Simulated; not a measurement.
# GeCl2 (model cell, started as rutile), mode at q = (0, 0, -0.5) of 104.7i cm⁻¹, pattern of space group no. 96: energy from the parent against largest atomic shift, fitted and tested on a withheld row

System: GeCl2 (model cell, started as rutile), mode at q = (0, 0, -0.5) of 104.7i cm⁻¹, pattern of space group no. 96, 4 Ge and 8 Cl in the cell. Cell as run: a = 6.321, b = 6.321, c = 7.890 Å, angles 90.0, 90.0, 90.0°, 12 atoms. From the study “What GeCl2 (model cell, started as rutile) distorts into”.

Method: DFT r2SCAN, scalar-relativistic, plane waves, PAW. Settings shared by all rows: cutoff 500 eV. Each path keeps the symmetry of its pattern, so a lower phase may lie along a pattern not tried. The volume moved by more than a tenth on the k mesh of the start, so the energy gain is rough. The starting cell was built on a prototype and not taken from a measurement, so the phase need not exist.

The table, with one value held back:

```tsv
largest atomic shift (Å)	energy from the parent (meV/atom)
0	0.0
0.04	?
0.08	-4.6
0.14	-12.2
0.22	-20.0
0.32	-3.2
0.45	136.3
```

Fit the rows given and predict the energy from the parent at largest atomic shift = 0.04 Å.

**Law.** Measured from the parent, where it is zero, the energy is expanded in even powers of the amplitude, as for a mode whose two signs are alike. In symbols, E = c2 u² + c4 u⁴ + c6 u⁶, with energy from the parent in meV/atom.

**Fit.** Least squares on 5 rows gives c2 = -759.649, c4 = 7154.81 and c6 = -393.09.

```tsv
largest atomic shift (Å)	computed	fit	computed − fit
0.08	-4.6	-4.57	-0.03
0.14	-12.2	-12.14	-0.06
0.22	-20.0	-20.05	0.05
0.32	-3.2	-3.19	-0.01
0.45	136.3	136.30	0.00
```

The quadratic term is negative, so the parent is unstable along this mode; the fit's minimum lies at u = 0.231 Å, 20.2 meV/atom down.

**Prediction.** At largest atomic shift = 0.04 Å the law predicts -1.20 meV/atom. The computed value is -1.2 meV/atom, within one unit of its last digit of the prediction. The row lies between zero, where the law vanishes, and the first fitted row, so this is an interpolation. The miss is of the size of the rounding of the printed values.

Measured cost of this study's runs, whether or not they are used above (GeCl2, cutoff 500 eV), all on 8 threads of Arm Neoverse N1, shared host:

| run | level | atoms | k-mesh | q-mesh | runs | wall time |
| --- | --- | --- | --- | --- | --- | --- |
| SCF | r2SCAN | 6 | 4×4×4 | – | 1 | 3.2 s |
| cell relaxation | r2SCAN | 6 | 4×4×6 | – | 1 | 19 s |
| SCF | r2SCAN, spin-orbit | 6 | 4×4×6 | – | 1 | 23 s |
| cell relaxation | r2SCAN | 6 | 4×4×8 | – | 1 | 14 s |
| DFPT phonons | r2SCAN | 6 | 4×4×8 | – | 1 | 4.4 min |
| DFPT phonons | r2SCAN | 6 | 4×4×8 | 1×1×2 | 1 | 4.8 min |
| SCF | r2SCAN | 12 | 4×4×4 | – | 21 | 11 to 21 s each |
| cell relaxation | r2SCAN | 12 | 4×4×4 | – | 2 | 1.9 to 2.9 min each |

[Logs are printed without paths, hosts, clocks, repeated set-up lines and the standing remarks that a program may print on its own settings, such as how far it seeks lower states.]

[Hosts, paths, dates, database ids (printed as entryN), source tags and the programs' standing remarks are cut or masked in the printed files.]
